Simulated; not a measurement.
# Br on Sc(0001): change of the work function, part 2 of 6

Aim: the work function of Sc(0001) at several coverages of Br (hcp site), and the dipole that each adsorbate carries.

Plane-wave DFT, PBEsol, built-in PAW (the session's first sound run).

So far, work function, upper face (eV): step 2 (the clean slab) 3.62.

## 3. Adsorbate added, k-mesh 4×4×1, coverage 0.111 ML

System of this step: Br/Sc(0001). The cell holds 37 atoms: 36 Sc and 1 Br. Cell: a = 9.930 Å, b = 9.930 Å, c = 27.994 Å, α = 90.0°, β = 90.0°, γ = 60.0°. Vacuum lies along c.

The clean slab as it ended is repeated in the plane and the adsorbate is set on one face; the cell's size fixes the coverage, and the k-mesh shrinks with it to keep the sampling density about even. Adsorbate and upper layers relax, since the dipole depends on the height.

Contents of input.yaml:

```yaml
crystal:
  lattice:
    - [9.93, 0.0, 0.0]
    - [4.965, 8.5996322595, 0.0]
    - [0.0, 0.0, 27.9939766283]
  atoms:
    - { symbol: Sc, position: [0.2222222222, 0.2222222222, 0.3214977322] }
    - { symbol: Sc, position: [0.0, 0.0, 0.4157347902] }
    - { symbol: Sc, position: [0.2222222222, 0.2222222222, 0.5065873967] }
    - { symbol: Sc, position: [0.0, 0.0, 0.5938179019] }
    - { symbol: Sc, position: [0.2222222222, 0.5555555556, 0.3214977322] }
    - { symbol: Sc, position: [0.0, 0.3333333333, 0.4157347902] }
    - { symbol: Sc, position: [0.2222222222, 0.5555555556, 0.5065873967] }
    - { symbol: Sc, position: [0.0, 0.3333333333, 0.5938179019] }
    - { symbol: Sc, position: [0.2222222222, 0.8888888889, 0.3214977322] }
    - { symbol: Sc, position: [0.0, 0.6666666667, 0.4157347902] }
    - { symbol: Sc, position: [0.2222222222, 0.8888888889, 0.5065873967] }
    - { symbol: Sc, position: [0.0, 0.6666666667, 0.5938179019] }
    - { symbol: Sc, position: [0.5555555556, 0.2222222222, 0.3214977322] }
    - { symbol: Sc, position: [0.3333333333, 0.0, 0.4157347902] }
    - { symbol: Sc, position: [0.5555555556, 0.2222222222, 0.5065873967] }
    - { symbol: Sc, position: [0.3333333333, 0.0, 0.5938179019] }
    - { symbol: Sc, position: [0.5555555556, 0.5555555556, 0.3214977322] }
    - { symbol: Sc, position: [0.3333333333, 0.3333333333, 0.4157347902] }
    - { symbol: Sc, position: [0.5555555556, 0.5555555556, 0.5065873967] }
    - { symbol: Sc, position: [0.3333333333, 0.3333333333, 0.5938179019] }
    - { symbol: Sc, position: [0.5555555556, 0.8888888889, 0.3214977322] }
    - { symbol: Sc, position: [0.3333333333, 0.6666666667, 0.4157347902] }
    - { symbol: Sc, position: [0.5555555556, 0.8888888889, 0.5065873967] }
    - { symbol: Sc, position: [0.3333333333, 0.6666666667, 0.5938179019] }
    - { symbol: Sc, position: [0.8888888889, 0.2222222222, 0.3214977322] }
    - { symbol: Sc, position: [0.6666666667, 0.0, 0.4157347902] }
    - { symbol: Sc, position: [0.8888888889, 0.2222222222, 0.5065873967] }
    - { symbol: Sc, position: [0.6666666667, 0.0, 0.5938179019] }
    - { symbol: Sc, position: [0.8888888889, 0.5555555556, 0.3214977322] }
    - { symbol: Sc, position: [0.6666666667, 0.3333333333, 0.4157347902] }
    - { symbol: Sc, position: [0.8888888889, 0.5555555556, 0.5065873967] }
    - { symbol: Sc, position: [0.6666666667, 0.3333333333, 0.5938179019] }
    - { symbol: Sc, position: [0.8888888889, 0.8888888889, 0.3214977322] }
    - { symbol: Sc, position: [0.6666666667, 0.6666666667, 0.4157347902] }
    - { symbol: Sc, position: [0.8888888889, 0.8888888889, 0.5065873967] }
    - { symbol: Sc, position: [0.6666666667, 0.6666666667, 0.5938179019] }
    - { symbol: Br, position: [0.2222222222, 0.2222222222, 0.6785022678] }
kpoints:
  mp_grid: { grid: [4, 4, 1] }
hamiltonian:
  xc: pbesol
scf:
  occupations: { method: fermi_dirac, width: 0.1 }
  convergence: { dr2_threshold: 1.0e-08 }
efield:
  axis: 3
  dipole_correction: true
  ramp_position: 0.97
  ramp_width: 0.06
relax:
  f_tol: 0.02
  max_steps: 60
  constraints:
    - { sites: [0, 1, 4, 5, 8, 9, 12, 13, 16, 17, 20, 21, 24, 25, 28, 29, 32, 33] }
output:
  bader: true
  write_potential: true
  write_density: true
  volumetric_format: npy
```

Run with:

```sh
$ dft run input.yaml --threads 8 --pin off --max-ram 12288MiB --backend cpu --events-out ev --progress --plain --runs-dir out
```

Numbers of over 12 decimals in the logs are rounded to 6 here.

The log of the run:

```text
[...]
Crystal: 37 atoms, lattice volume = 2390.527 Å³
Basis set: ecut = 420 eV, 46689 PW (Γ), exchange–correlation on 144×144×384 points (8 copies of the dense FFT grid, shifted against one another)
Bands: 242, of which v1, the nominal top of the filled ones, is band 202 counted from 1 (201 counted from 0)
Symmetry: 6 space group operations
[...]
k-points: 4 of 16 (time reversal used)
[...]
SCF iter   1: F=—  HF=-78735.490073 eV  |F-HF|=—  |Δ(HF+E_count)|=         —  Δρ=4.60e-3  dr2=7.35e0  ethr=1.77e-3  p=-0.044 e·Å  D=-3.31e-3 V/Å  ΔV_dip=0.09 eV  dr2_dipole=4.99e-1  V_vac-E_F(+/−)=3.72/3.63 eV  ⟨swp⟩=13.8  Hψ=5227  notcnv=0
[...]
SCF iter  10: F=-78735.245741 eV  HF=-78735.245741 eV  |F-HF|=1.66e-8  |Δ(HF+E_count)|=   1.56e-7  Δρ=4.02e-7  dr2=9.54e-9  ethr=2.48e-12  p=-0.042 e·Å  D=-3.18e-3 V/Å  ΔV_dip=0.09 eV  dr2_dipole=2.88e-9  V_vac-E_F(+/−)=3.79/3.70 eV  ⟨swp⟩=15.0  Hψ=10430  notcnv=0
SCF 1 converged in 10 iterations: F = -78735.245741 eV  dr2 = 9.54e-9
[...]
relax step   1: F+E_penalty+E_count = -78735.24574143 eV  Δ(F+E_penalty+E_count) = +0.000e0 eV  max|allowed force component| = 1.193e0 eV/Å  Δτ_max = 0.0000 Å  (10 SCF iters, accepted)
[...]
SCF iter   1: F=—  HF=-78735.576261 eV  |F-HF|=—  |Δ(HF+E_count)|=         —  Δρ=2.66e-3  dr2=1.60e0  ethr=3.34e-4  p=-0.042 e·Å  D=-3.18e-3 V/Å  ΔV_dip=0.09 eV  dr2_dipole=1.66e-1  V_vac-E_F(+/−)=3.79/3.70 eV  ⟨swp⟩=1.2  Hψ=2789  notcnv=0
[...]
eigensolver tolerance schedule calibrated: the retry pair's looser diagonalisation under-reported the residual by θ = 0.16 (0.16/decade); ethr = c·dr2/N_el runs at the constant in force after the calibration composes with the one it found (an armed cap, an earlier calibration), c = 3.8e-2
[...]
SCF iter   2: F=—  HF=-78735.501837 eV  |F-HF|=—  |Δ(HF+E_count)|=   7.44e-2  Δρ=1.14e-3  dr2=7.88e-2  ethr=1.52e-4  p=0.017 e·Å  D=1.31e-3 V/Å  ΔV_dip=-0.04 eV  dr2_dipole=8.89e-3  V_vac-E_F(+/−)=3.66/3.70 eV  ⟨swp⟩=2.0  Hψ=1223  notcnv=0
[...]
SCF iter  10: F=-78735.493865 eV  HF=-78735.493865 eV  |F-HF|=3.86e-9  |Δ(HF+E_count)|=   4.77e-8  Δρ=3.16e-7  dr2=8.86e-9  ethr=1.00e-12  p=0.026 e·Å  D=1.94e-3 V/Å  ΔV_dip=-0.05 eV  dr2_dipole=1.95e-10  V_vac-E_F(+/−)=3.65/3.70 eV  ⟨swp⟩=12.5  Hψ=8215  notcnv=0
SCF 2 converged in 10 iterations: F = -78735.493865 eV  dr2 = 8.86e-9
relax step   2: F+E_penalty+E_count = -78735.49386528 eV  Δ(F+E_penalty+E_count) = -2.481e-1 eV  max|allowed force component| = 4.974e-1 eV/Å  Δτ_max = 0.1728 Å  (10 SCF iters, accepted)
SCF iter   1: F=—  HF=-78735.543947 eV  |F-HF|=—  |Δ(HF+E_count)|=         —  Δρ=1.81e-3  dr2=4.79e-1  ethr=3.10e-3  p=0.026 e·Å  D=1.94e-3 V/Å  ΔV_dip=-0.05 eV  dr2_dipole=5.84e-2  V_vac-E_F(+/−)=3.65/3.70 eV  ⟨swp⟩=3.0  Hψ=1609  notcnv=0
[...]
SCF iter  10: F=-78735.505524 eV  HF=-78735.505524 eV  |F-HF|=1.08e-8  |Δ(HF+E_count)|=   3.42e-8  Δρ=3.16e-7  dr2=6.00e-9  ethr=2.48e-12  p=0.071 e·Å  D=5.35e-3 V/Å  ΔV_dip=-0.15 eV  dr2_dipole=4.58e-10  V_vac-E_F(+/−)=3.55/3.70 eV  ⟨swp⟩=11.8  Hψ=7556  notcnv=0
SCF 3 converged in 10 iterations: F = -78735.505524 eV  dr2 = 6.00e-9
relax step   3: F+E_penalty+E_count = -78735.50552403 eV  Δ(F+E_penalty+E_count) = -1.166e-2 eV  max|allowed force component| = 4.843e-1 eV/Å  Δτ_max = 0.1896 Å  (10 SCF iters, accepted)
SCF iter   1: F=—  HF=-78735.535221 eV  |F-HF|=—  |Δ(HF+E_count)|=         —  Δρ=9.67e-4  dr2=1.26e-1  ethr=2.37e-4  p=0.071 e·Å  D=5.35e-3 V/Å  ΔV_dip=-0.15 eV  dr2_dipole=7.69e-4  V_vac-E_F(+/−)=3.55/3.70 eV  ⟨swp⟩=2.5  Hψ=1547  notcnv=0
[...]
SCF iter   9: F=-78735.526576 eV  HF=-78735.526576 eV  |F-HF|=1.54e-9  |Δ(HF+E_count)|=   4.86e-8  Δρ=3.77e-7  dr2=8.85e-9  ethr=2.48e-12  p=0.052 e·Å  D=3.94e-3 V/Å  ΔV_dip=-0.11 eV  dr2_dipole=1.36e-10  V_vac-E_F(+/−)=3.59/3.70 eV  ⟨swp⟩=9.5  Hψ=7699  notcnv=0
SCF 4 converged in 9 iterations: F = -78735.526576 eV  dr2 = 8.85e-9
relax step   4: F+E_penalty+E_count = -78735.52657559 eV  Δ(F+E_penalty+E_count) = -2.105e-2 eV  max|allowed force component| = 1.807e-2 eV/Å  Δτ_max = 0.0857 Å  (9 SCF iters, accepted)
NSCF: frozen V_eff on 4 k-points
[...]
SCF converged after 9 iterations
Free energy (F): -78735.526576 eV
[...]
Internal energy: -78732.751916 eV  (E = F + TS)
E sigma→0 (E₀):  -78734.139246 eV
Entropy (-TS):   -2.774659 eV (-74.991 meV/atom)
Fermi energy:    1.360848 eV
Dipole field:    D = 0.003936 V/Å  (p = 0.052003 e·Å, saw-weighted, corrected)
Work function:   Φ+ = 3.5893 eV   Φ− = 3.6995 eV
[...]
--- Forces (eV/Å), atoms counted from 1 ---
  atom   1  Sc     0.00000000    -0.00000000     0.37442203
  atom   2  Sc     0.02224539     0.01284338    -0.36187483
  atom   3  Sc    -0.00000000    -0.00000000     0.01046796
  atom   4  Sc    -0.00045054    -0.00026012    -0.00078072
  atom   5  Sc    -0.00047919    -0.00074792     0.36935472
  atom   6  Sc    -0.00141310     0.00081585    -0.38221294
  atom   7  Sc     0.00157806    -0.00242275     0.00175864
  atom   8  Sc     0.00934225    -0.00539375     0.00139589
  atom   9  Sc     0.00040812     0.00078895     0.36935472
  atom  10  Sc    -0.00000000    -0.02568676    -0.36187483
  atom  11  Sc     0.00288719    -0.00015527     0.00175864
  atom  12  Sc     0.00000000     0.00052023    -0.00078072
  atom  13  Sc    -0.00088731    -0.00004103     0.36935472
  atom  14  Sc    -0.00000000    -0.00163170    -0.38221294
  atom  15  Sc    -0.00130913     0.00257801     0.00175864
  atom  16  Sc     0.00000000     0.01078750     0.00139589
  atom  17  Sc     0.00000000    -0.00000000     0.36637497
  atom  18  Sc     0.00141310     0.00081585    -0.38221294
  atom  19  Sc    -0.00000000    -0.00000000    -0.00245952
  atom  20  Sc    -0.00934225    -0.00539375     0.00139589
  atom  21  Sc    -0.00040812     0.00078895     0.36935472
  atom  22  Sc    -0.00703437     0.00406129    -0.36538249
  atom  23  Sc    -0.00288719    -0.00015527     0.00175864
  atom  24  Sc     0.00113367    -0.00065453     0.00052930
  atom  25  Sc     0.00088731    -0.00004103     0.36935472
  atom  26  Sc    -0.02224539     0.01284338    -0.36187483
  atom  27  Sc     0.00130913     0.00257801     0.00175864
  atom  28  Sc     0.00045054    -0.00026012    -0.00078072
  atom  29  Sc     0.00047919    -0.00074792     0.36935472
  atom  30  Sc    -0.00000000    -0.00812259    -0.36538249
  atom  31  Sc    -0.00157806    -0.00242275     0.00175864
  atom  32  Sc     0.00000000     0.00130905     0.00052930
  atom  33  Sc     0.00000000    -0.00000000     0.36724408
  atom  34  Sc     0.00703437     0.00406129    -0.36538249
  atom  35  Sc    -0.00000000    -0.00000000     0.00031678
  atom  36  Sc    -0.00113367    -0.00065453     0.00052930
  atom  37  Br    -0.00000000    -0.00000000    -0.01807183
  max |Σ_I F_I| component: 2.77e-6 eV/Å
--- Band table (eV) ---
  k-point 0: bands = [... 198 lower, 1.2868, 1.3092, 1.3092, 1.3204, 1.4035, 1.4173, 1.4176, 1.4176, ... 36 higher]
  k-point 1: bands = [... 198 lower, 1.3002, 1.3180, 1.3256, 1.3355, 1.3849, 1.3888, 1.4098, 1.4609, ... 36 higher]
  k-point 2: bands = [... 198 lower, 1.3154, 1.3190, 1.3223, 1.3307, 1.3441, 1.4132, 1.4201, 1.5161, ... 36 higher]
  k-point 3: bands = [... 198 lower, 1.2874, 1.3266, 1.3277, 1.3472, 1.3510, 1.3592, 1.4239, 1.4325, ... 36 higher]
--- Relaxed structure (4 steps of the walk, 4 accepted, 0 SCFs on fresh bases) ---
  F+E_penalty+E_count = -78735.52657559 eV   max|allowed force component| = 1.807e-2 eV/Å
  atoms:
    - { symbol: Sc, position: [0.222222, 0.222222, 0.3214977322] }
    - { symbol: Sc, position: [-1.111112578321126e-11, -1.1111125783211258e-11, 0.4157347902] }
    - { symbol: Sc, position: [0.222222, 0.222222, 0.507099] }
    - { symbol: Sc, position: [-0.00263277, -0.00263277, 0.593100] }
    - { symbol: Sc, position: [0.222222, 0.555556, 0.3214977322] }
    - { symbol: Sc, position: [2.2222196305321518e-11, 0.333333, 0.4157347902] }
    - { symbol: Sc, position: [0.222952, 0.555192, 0.507189] }
    - { symbol: Sc, position: [0.00364122, 0.331513, 0.595991] }
    - { symbol: Sc, position: [0.222222, 0.888889, 0.3214977322] }
    - { symbol: Sc, position: [-1.1111056519297335e-11, 0.666667, 0.4157347902] }
    - { symbol: Sc, position: [0.222952, 0.888523, 0.507189] }
    - { symbol: Sc, position: [-0.00263277, 0.671932, 0.593100] }
    - { symbol: Sc, position: [0.555556, 0.222222, 0.3214977322] }
    - { symbol: Sc, position: [0.333333, 2.2222210308134437e-11, 0.4157347902] }
    - { symbol: Sc, position: [0.555192, 0.222952, 0.507189] }
    - { symbol: Sc, position: [0.331513, 0.00364122, 0.595991] }
    - { symbol: Sc, position: [0.555556, 0.555556, 0.3214977322] }
    - { symbol: Sc, position: [0.333333, 0.333333, 0.4157347902] }
    - { symbol: Sc, position: [0.555556, 0.555556, 0.506789] }
    - { symbol: Sc, position: [0.331513, 0.331513, 0.595991] }
    - { symbol: Sc, position: [0.555556, 0.888889, 0.3214977322] }
    - { symbol: Sc, position: [0.333333, 0.666667, 0.4157347902] }
    - { symbol: Sc, position: [0.555192, 0.888523, 0.507189] }
    - { symbol: Sc, position: [0.335195, 0.665736, 0.594223] }
    - { symbol: Sc, position: [0.888889, 0.222222, 0.3214977322] }
    - { symbol: Sc, position: [0.666667, -1.1111125783211258e-11, 0.4157347902] }
    - { symbol: Sc, position: [0.888523, 0.222952, 0.507189] }
    - { symbol: Sc, position: [0.671932, -0.00263277, 0.593100] }
    - { symbol: Sc, position: [0.888889, 0.555556, 0.3214977322] }
    - { symbol: Sc, position: [0.666667, 0.333333, 0.4157347902] }
    - { symbol: Sc, position: [0.888523, 0.555192, 0.507189] }
    - { symbol: Sc, position: [0.665736, 0.335195, 0.594223] }
    - { symbol: Sc, position: [0.888889, 0.888889, 0.3214977322] }
    - { symbol: Sc, position: [0.666667, 0.666667, 0.4157347902] }
    - { symbol: Sc, position: [0.888889, 0.888889, 0.505898] }
    - { symbol: Sc, position: [0.665736, 0.665736, 0.594223] }
    - { symbol: Br, position: [0.222222, 0.222222, 0.668614] }
--- Bader charges: 37 sites ---
  site symbol  charge [e]  shift [e] shared [e]
     0     Sc     -0.0879     0.0000    -0.1208
     1     Sc      0.2240     0.0000     0.0932
     2     Sc      0.2689     0.0000     0.0929
     3     Sc     -0.0178     0.0000    -0.0528
     4     Sc     -0.0928     0.0000    -0.1246
     5     Sc      0.2108     0.0000     0.0936
     6     Sc      0.3611     0.0000     0.1690
     7     Sc      0.0431     0.0000     0.0227
     8     Sc     -0.0928     0.0000    -0.1246
     9     Sc      0.2240     0.0000     0.0932
    10     Sc      0.3611     0.0000     0.1690
    11     Sc     -0.0178     0.0000    -0.0528
    12     Sc     -0.0928     0.0000    -0.1246
    13     Sc      0.2108     0.0000     0.0936
    14     Sc      0.3611     0.0000     0.1690
    15     Sc      0.0431     0.0000     0.0227
    16     Sc     -0.0908     0.0000    -0.1234
    17     Sc      0.2108     0.0000     0.0936
    18     Sc      0.3613     0.0000     0.1432
    19     Sc      0.0431     0.0000     0.0227
    20     Sc     -0.0928     0.0000    -0.1245
    21     Sc      0.2241     0.0000     0.0958
    22     Sc      0.3611     0.0000     0.1690
    23     Sc     -0.0347     0.0000    -0.0719
    24     Sc     -0.0928     0.0000    -0.1245
    25     Sc      0.2240     0.0000     0.0932
    26     Sc      0.3611     0.0000     0.1690
    27     Sc     -0.0178     0.0000    -0.0529
    28     Sc     -0.0928     0.0000    -0.1246
    29     Sc      0.2241     0.0000     0.0958
    30     Sc      0.3611     0.0000     0.1690
    31     Sc     -0.0347     0.0000    -0.0719
    32     Sc     -0.0940     0.0000    -0.1274
    33     Sc      0.2241     0.0000     0.0958
    34     Sc      0.3804     0.0000     0.1473
    35     Sc     -0.0347     0.0000    -0.0719
    36     Br     -0.8201     0.0000    -0.8201
  maxima off the nuclei: 20, with 3.4767 electrons
  on the straight line to a nucleus their density falls by 8.2e-4 to 4.9e-3 of itself; PAW files or a low cutoff
  can make one that falls by little (a run on other files and one at a higher cutoff tell): if they did, read the shared
  charge, to which what the maxima have on the atom's side is counted
  estimated error of the sums over rays = 8.6e-4 e
```

It took 3.4 min on 8 threads of Arm Neoverse V2, shared host; peak memory 9.3 GiB.

This run has no spin polarisation although its electron count is odd.

The steps of the relaxation:

| step | energy less that of the first step (eV) | largest force component (eV/Å) |
| --- | --- | --- |
| 1 | 0.0000 | 1.1928 |
| 2 | -0.2481 | 0.4974 |
| 3 | -0.2598 | 0.4843 |
| 4 | -0.2808 | 0.0181 |

Forces are held to the 6 operations that the run works with; a distortion that breaks them can't arise in this run.

The atoms that moved most (Å):

| atom | dx | dy | dz | length |
| --- | --- | --- | --- | --- |
| Br37 | 0.000 | 0.000 | -0.277 | 0.277 |
| Sc20 | -0.027 | -0.016 | 0.061 | 0.068 |
| Sc16 | 0.000 | 0.031 | 0.061 | 0.068 |
| Sc8 | 0.027 | -0.016 | 0.061 | 0.068 |
| Sc4 | -0.039 | -0.023 | -0.020 | 0.050 |
| Sc28 | 0.039 | -0.023 | -0.020 | 0.050 |
| Sc12 | 0.000 | 0.045 | -0.020 | 0.050 |
| Sc24 | 0.014 | -0.008 | 0.011 | 0.020 |

The relaxed structure:

```xyz
37
Lattice="9.9300 0.0000 0.0000 4.9650 8.5996 0.0000 0.0000 0.0000 27.9940" Properties=species:S:1:pos:R:3
Sc    3.3100    1.9110    9.0000
Sc    0.0000    0.0000   11.6381
Sc    3.3100    1.9110   14.1957
Sc   -0.0392   -0.0226   16.6032
Sc    4.9650    4.7776    9.0000
Sc    1.6550    2.8665   11.6381
Sc    4.9704    4.7744   14.1982
Sc    1.6821    2.8509   16.6842
Sc    6.6200    7.6441    9.0000
Sc    3.3100    5.7331   11.6381
Sc    6.6254    7.6410   14.1982
Sc    3.3100    5.7784   16.6032
Sc    6.6200    1.9110    9.0000
Sc    3.3100    0.0000   11.6381
Sc    6.6200    1.9173   14.1982
Sc    3.3100    0.0313   16.6842
Sc    8.2750    4.7776    9.0000
Sc    4.9650    2.8665   11.6381
Sc    8.2750    4.7776   14.1870
Sc    4.9379    2.8509   16.6842
Sc    9.9300    7.6441    9.0000
Sc    6.6200    5.7331   11.6381
Sc    9.9246    7.6410   14.1982
Sc    6.6339    5.7251   16.6347
Sc    9.9300    1.9110    9.0000
Sc    6.6200    0.0000   11.6381
Sc    9.9300    1.9173   14.1982
Sc    6.6592   -0.0226   16.6032
Sc   11.5850    4.7776    9.0000
Sc    8.2750    2.8665   11.6381
Sc   11.5796    4.7744   14.1982
Sc    8.2750    2.8826   16.6347
Sc   13.2400    7.6441    9.0000
Sc    9.9300    5.7331   11.6381
Sc   13.2400    7.6441   14.1621
Sc    9.9161    5.7251   16.6347
Br    3.3100    1.9110   18.7172
```

This step gave:

| Item | Value |
| --- | --- |
| energy at zero smearing | -78734.1392 eV |
| work function, upper face | 3.589 eV |
| work function, lower face | 3.699 eV |
| dipole along the normal | 0.05200 e·Å |
| step between the vacuum levels | -0.1102 eV |

Running mean over 2.638 Å of the planar mean; the ramp of the sawtooth is left out. Table of electron's electrostatic potential energy less the Fermi level by z:

z (Å), electron's electrostatic potential energy less the Fermi level (eV) and a bar from the least value:
```
      3.5       3.70 ##############################
      4.0       3.70 ##############################
      4.5       3.69 ##############################
      5.0       3.67 ##############################
      5.5       3.61 ##############################
      6.0       3.44 #############################
      6.5       3.02 ############################
      7.0       1.96 #########################
      7.5      -0.41 #################
      8.0      -3.43 ########
      8.5      -5.13 ###
      9.0      -5.50 ##
      9.5      -5.36 ##
     10.0      -5.19 ###
     10.5      -5.10 ###
     11.0      -5.08 ###
     11.5      -5.12 ###
     12.0      -5.25 ###
     12.5      -5.49 ##
     13.0      -5.59 ##
     13.5      -5.33 ###
     14.0      -5.15 ###
     14.5      -5.28 ###
     15.0      -5.80 #
     15.5      -6.16 
     16.0      -5.83 #
     16.5      -5.62 ##
     17.0      -5.51 ##
     17.5      -4.64 #####
     18.0      -2.18 ############
     18.5       0.42 ####################
     19.0       1.78 ########################
     19.5       2.43 ##########################
     20.0       2.95 ############################
     20.5       3.37 #############################
     21.0       3.54 ##############################
     21.5       3.58 ##############################
     22.0       3.59 ##############################
     22.5       3.59 ##############################
     23.0       3.59 ##############################
     23.5       3.59 ##############################
     24.0       3.59 ##############################
     24.5       3.59 ##############################
```

The relaxation took 4 steps and lowered the energy by 0.28 eV; the largest force on the free atoms ends at 0.018 eV/Å.

The covered face has 3.59 eV, -0.03 eV against the clean one; the bare back face has moved by -0.00 eV, a measure of how thin the slab is.

(Part 2 of 6 ends here.)

[Logs are printed without paths, hosts, clocks, repeated set-up lines and the standing remarks that a program may print on its own settings, such as how far it seeks lower states.]

[Hosts, paths, dates, database ids (printed as entryN), source tags and the programs' standing remarks are cut or masked in the printed files.]

[Maps of the electrostatic potential energy from the program leave out the sawtooth potential of an applied field or a dipole correction, so their vacuum need not be flat; planar profiles and work functions include it.]
